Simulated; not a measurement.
## Finding the fault: glassy nearly rigid 77ZrO2-23SiO2 (mol %) at 1800 K (90 atoms)

Program: an electronic-structure code. The cell: 23 Zr, 7 Si and 60 O.

File input.yaml:

```yaml
crystal:
  lattice:
    - [10.716, 0.0, 0.0]
    - [0.0, 10.716, 0.0]
    - [0.0, 0.0, 10.716]
  atoms:
    - { symbol: Zr, position: [0.1858, 0.81796, 0.3322] }
    - { symbol: Zr, position: [0.01229, 0.33872, 0.40934] }
    - { symbol: Zr, position: [0.25432, 0.6642, 0.64631] }
    - { symbol: Zr, position: [0.45949, 0.78465, 0.41998] }
    - { symbol: Zr, position: [0.12554, 0.10786, 0.22727] }
    - { symbol: Zr, position: [0.67132, 0.73114, 0.63706] }
    - { symbol: Zr, position: [0.45071, 0.73578, 0.85067] }
    - { symbol: Zr, position: [0.98048, 0.50038, 0.71602] }
    - { symbol: Zr, position: [0.96044, 0.87235, 0.75138] }
    - { symbol: Zr, position: [0.94662, 0.86967, 0.07435] }
    - { symbol: Zr, position: [0.66738, 0.98437, 0.86242] }
    - { symbol: Zr, position: [0.39845, 0.55251, 0.16414] }
    - { symbol: Zr, position: [0.45394, 0.98678, 0.11326] }
    - { symbol: Zr, position: [0.46058, 0.11748, 0.60805] }
    - { symbol: Zr, position: [0.84464, 0.17989, 0.66159] }
    - { symbol: Zr, position: [0.22602, 0.99638, 0.82261] }
    - { symbol: Zr, position: [0.86972, 0.73258, 0.3926] }
    - { symbol: Zr, position: [0.51466, 0.24516, 0.84664] }
    [... 66 atom lines left out ...]
    - { symbol: O, position: [0.30184, 0.96828, 0.00542] }
    - { symbol: O, position: [0.98409, 0.43981, 0.05201] }
    - { symbol: O, position: [0.28109, 0.07755, 0.55894] }
    - { symbol: O, position: [0.59916, 0.6217, 0.81127] }
    - { symbol: O, position: [0.39924, 0.10625, 0.78965] }
    - { symbol: O, position: [0.12908, 0.1523, 0.83241] }
kpoints:
  mp_grid: { grid: [1, 1, 1] }
hamiltonian:
  xc: pbe
  hubbard: { sites: [{ species: Zr, l: d, u_eff: -5.0 }] }
scf:
  occupations: { method: gaussian, width: 0.05 }
  max_iter: 80
output:
  forces: true
```

On the command line:

```
$ dft run input.yaml --threads 4 --pin off --max-ram 8192MiB --backend cpu --events-out ev --progress --plain --runs-dir out
```

Numbers of over 12 decimals in the logs are rounded to 6 here.

The program printed:

```text
Zr: projections on atomic orbitals take those of the free atom [Ar 3d10] 4s2 4p6 4d2 5s2, of charge +0.00 (hamiltonian.pseudopotentials.projection_atoms); the dataset's partial waves leave at most 4.4e-6 of an orbital's norm unspanned inside its sphere
Si: projections on atomic orbitals take those of the free atom [Ne] 3s2 3p2, of charge +0.00 (hamiltonian.pseudopotentials.projection_atoms); the dataset's partial waves leave at most 6.1e-8 of an orbital's norm unspanned inside its sphere
O: projections on atomic orbitals take those of the free atom [He] 2s2 2p4, of charge +0.00 (hamiltonian.pseudopotentials.projection_atoms); the dataset's partial waves leave at most 1.9e-8 of an orbital's norm unspanned inside its sphere
Engine: dft, x86_64-unknown-linux-gnu
Pseudopotentials: kind: paw
Pseudopotential: Zr, paw, valence charge 12, recommended cutoff 420 eV (normal), Zr.paw
Pseudopotential: Si, paw, valence charge 4, recommended cutoff 420 eV (normal), Si.paw
Pseudopotential: O, paw, valence charge 6, recommended cutoff 420 eV (normal), O.paw
[... 5 lines on functional and potentials left out ...]
Crystal: 90 atoms, lattice volume = 1230.547 Å³
Basis set: ecut = 420 eV, 23871 PW (Γ), exchange–correlation on 144×144×144 points (8 copies of the dense FFT grid, shifted against one another)
Bands: 422, of which v1, the nominal top of the filled ones, is band 332 counted from 1 (331 counted from 0)
Symmetry: 1 space group operations
Space group: P1 (ITA 1), of the structure as read, at distance tolerance 1.1e-4 Å
k-points: 1
[... 7 lines on functional and potentials left out ...]
Initial density: superposition of atomic densities (chi_scale 0.1, normalization cell, long waves of neutral atoms under a Hubbard term (reshape's long-wave potential 1.03 eV rms, cloud 2.41 Å wide))
Initial wavefunctions: pseudopotential atomic-orbital guess
Functional: x = pbe(κ = 0.804, μ = 0.219515), c = pbe(β = 0.066725)
SCF iter   1: F=—  HF=-134964.488744 eV  |F-HF|=—  |Δ(HF+E_count)|=         —  Δρ=6.56e-2  dr2=9.41e1  ethr=3.10e-3  ⟨swp⟩=5.0  Hψ=1558  notcnv=0  defer=33
preconditioner: auto → Resta (q_TF=auto, 2.462 Å⁻¹)  ε∞=6.4  [insulator: Δε(μ)=1.036 eV  Ē_g=9.957 eV  σ=0.050 eV  W_gap=1.00  n_scr=304 (ndim 8)  ℏωp=23.2 eV  f_vac=0.029  D(μ)=0.00/eV (n_scr^D=0)  ε∞_Penn≈6.4]
SCF iter   2: F=—  HF=-134945.474967 eV  |F-HF|=—  |Δ(HF+E_count)|=    1.90e1  Δρ=3.78e-2  dr2=2.56e1  ethr=3.10e-3  ⟨swp⟩=2.0  Hψ=744  notcnv=0  defer=85
SCF iter   3: F=—  HF=-134941.493089 eV  |F-HF|=—  |Δ(HF+E_count)|=    3.98e0  Δρ=3.00e-2  dr2=1.17e1  ethr=3.10e-3  ⟨swp⟩=3.0  Hψ=554  notcnv=0  defer=85
SCF iter   4: F=—  HF=-134939.621736 eV  |F-HF|=—  |Δ(HF+E_count)|=    1.87e0  Δρ=8.06e-3  dr2=1.17e0  ethr=1.76e-3  ⟨swp⟩=3.0  Hψ=493  notcnv=0  defer=84
SCF iter   5: F=—  HF=-134939.703726 eV  |F-HF|=—  |Δ(HF+E_count)|=   8.20e-2  Δρ=6.62e-3  dr2=6.00e-1  ethr=1.77e-4  ⟨swp⟩=3.0  Hψ=539  notcnv=0  defer=84
SCF iter   6: F=—  HF=-134939.661913 eV  |F-HF|=—  |Δ(HF+E_count)|=   4.18e-2  Δρ=2.13e-3  dr2=7.59e-2  ethr=9.03e-5  ⟨swp⟩=3.0  Hψ=541  notcnv=0  defer=84
SCF iter   7: F=—  HF=-134939.699482 eV  |F-HF|=—  |Δ(HF+E_count)|=   3.76e-2  Δρ=1.37e-3  dr2=2.82e-2  ethr=1.14e-5  ⟨swp⟩=2.0  Hψ=570  notcnv=0  defer=84
SCF iter   8: F=—  HF=-134939.708942 eV  |F-HF|=—  |Δ(HF+E_count)|=   9.46e-3  Δρ=7.25e-4  dr2=7.81e-3  ethr=4.24e-6  ⟨swp⟩=2.0  Hψ=682  notcnv=0  defer=84
SCF iter   9: F=—  HF=-134939.711803 eV  |F-HF|=—  |Δ(HF+E_count)|=   2.86e-3  Δρ=2.70e-4  dr2=1.25e-3  ethr=1.18e-6  ⟨swp⟩=2.0  Hψ=535  notcnv=0  defer=84
SCF iter  10: F=—  HF=-134939.712835 eV  |F-HF|=—  |Δ(HF+E_count)|=   1.03e-3  Δρ=1.70e-4  dr2=4.42e-4  ethr=1.88e-7  ⟨swp⟩=2.0  Hψ=570  notcnv=0  defer=84
SCF iter  11: F=—  HF=-134939.713142 eV  |F-HF|=—  |Δ(HF+E_count)|=   3.06e-4  Δρ=8.25e-5  dr2=1.15e-4  ethr=6.66e-8  ⟨swp⟩=2.0  Hψ=538  notcnv=0  defer=84
SCF iter  12: F=—  HF=-134939.713224 eV  |F-HF|=—  |Δ(HF+E_count)|=   8.19e-5  Δρ=5.45e-5  dr2=4.12e-5  ethr=1.74e-8  ⟨swp⟩=2.0  Hψ=577  notcnv=0  defer=84
SCF iter  13: F=—  HF=-134939.715957 eV  |F-HF|=—  |Δ(HF+E_count)|=   2.73e-3  Δρ=2.08e-5  dr2=7.21e-6  ethr=6.20e-9  ⟨swp⟩=2.0  Hψ=570  notcnv=0  defer=84
SCF iter  14: F=—  HF=-134939.715963 eV  |F-HF|=—  |Δ(HF+E_count)|=   6.10e-6  Δρ=1.20e-5  dr2=2.20e-6  ethr=1.09e-9  ⟨swp⟩=2.0  Hψ=577  notcnv=0  defer=84
SCF iter  15: F=—  HF=-134939.715965 eV  |F-HF|=—  |Δ(HF+E_count)|=   1.11e-6  Δρ=1.04e-5  dr2=1.46e-6  ethr=3.31e-10  ⟨swp⟩=2.0  Hψ=577  notcnv=0  defer=84
SCF iter  16: F=—  HF=-134939.715965 eV  |F-HF|=—  |Δ(HF+E_count)|=   3.56e-8  Δρ=3.50e-6  dr2=1.91e-7  ethr=2.20e-10  ⟨swp⟩=2.0  Hψ=535  notcnv=0  defer=84
SCF iter  17: F=-134939.715965 eV  HF=-134939.715965 eV  |F-HF|=9.28e-9  |Δ(HF+E_count)|=   9.94e-8  Δρ=2.01e-6  dr2=6.26e-8  ethr=1.51e-11  ⟨swp⟩=4.0  Hψ=1106  notcnv=0
SCF 1 converged in 17 iterations: F = -134939.715965 eV  dr2 = 6.26e-8
[...]
SCF converged after 17 iterations
Free energy (F): -134939.715965 eV
Harris-Foulkes:  -134939.715965 eV  (|F-HF|=9.28e-9)
Internal energy: -134939.715965 eV  (E = F + TS)
E sigma→0 (E₀):  -134939.715965 eV
Fermi energy:    8.149884 eV
--- Per-component energies (eV) ---
  E_band       = -4180.089980
  E_kinetic    = 18487.315907
  E_local      = -45959.790953  (includes V_loc(G=0)·N_el)
  E_nonlocal   = 4819.297375
  E_hartree    = 16453.494162
  E_xc         = -8549.431834
  E_vxc        = -10388.879254  (∫ρ·V_xc dr)
  E_hubbard    = -104.024469  (on-site DFT+U / exact-exchange correction)
  E_vhub       = -70.338681  (the Hubbard potential's part of the band-sum identity)
  E_paw        = -80993.193444  (= ΣΔE_a)
  E_vpaw       = -3974.822604  (= ΣTr[D̂ρ^β])
  E_aug_tail   = 0.147613  (compensation charges beyond the density's cutoff)
  E_ewald      = -39093.530321
  E_smearing   = -0.000000  (= −TS)
  E_closure    = 0.000000  (closes the sum)
  Σ components = -134939.715965   (vs F -134939.715965, Δ=0.00e0)
--- Forces (eV/Å), atoms counted from 1 ---
  atom   1  Zr    -0.30540866     2.04802701    -2.07738042
  atom   2  Zr     0.06777235     1.32685386     1.83306820
  atom   3  Zr     0.17393120    -1.87903060     0.71628876
  atom   4  Zr     2.70455579     0.71225357    -0.74080502
  atom   5  Zr    -0.45336394     0.43365972    -1.24598802
  atom   6  Zr    -0.09310926    -0.21966093    -1.42285497
  atom   7  Zr     1.12209567     2.40354306     0.03767002
  atom   8  Zr     3.49470262    -1.94282222    -1.78606088
  atom   9  Zr    -1.38552579    -0.64847760    -1.55213834
  atom  10  Zr     1.53646408     0.18720193     2.18533706
  atom  11  Zr    -0.13991155    -1.77080051    -1.24114297
  atom  12  Zr    -1.27784852     1.63146164     2.54017742
  atom  13  Zr    -0.71516232    -0.33572222     0.66454570
  atom  14  Zr     0.11060094    -1.53856442    -2.65720606
[...]
atom  89  O     -0.65048942    -1.44637073    -0.12084888
  atom  90  O     -1.42891300    -0.03044953     1.31681330
  max |Σ_I F_I| component: 1.61e-4 eV/Å
Occupation matrices written to <dir>
```

Elapsed: 7.7 s, on 4 threads of AMD EPYC 9R45, shared host; peak memory 1.9 GiB; 28 s of CPU time.

Against a sound run (Kohn-Sham DFT, PBE, PAW (set soft_2), plane waves):

- r.m.s. difference of force components: 147.3 meV/Å
- longest difference of force vectors: 513.4 meV/Å
- force difference over r.m.s. force: 7.788 %

What is at fault here, and what would mend it?

A negative U: hamiltonian.hubbard = {"sites": [{"species": "Zr", "l": "d", "u_eff": -5.0}]}.

The fix is to take out hamiltonian.hubbard.

The run converged all the same, so the exit status doesn't show the fault.

[Logs are printed without paths, hosts, clocks, repeated set-up lines and the standing remarks that a program may print on its own settings, such as how far it seeks lower states.]

[Hosts, paths, dates, database ids (printed as entryN), source tags and the programs' standing remarks are cut or masked in the printed files.]
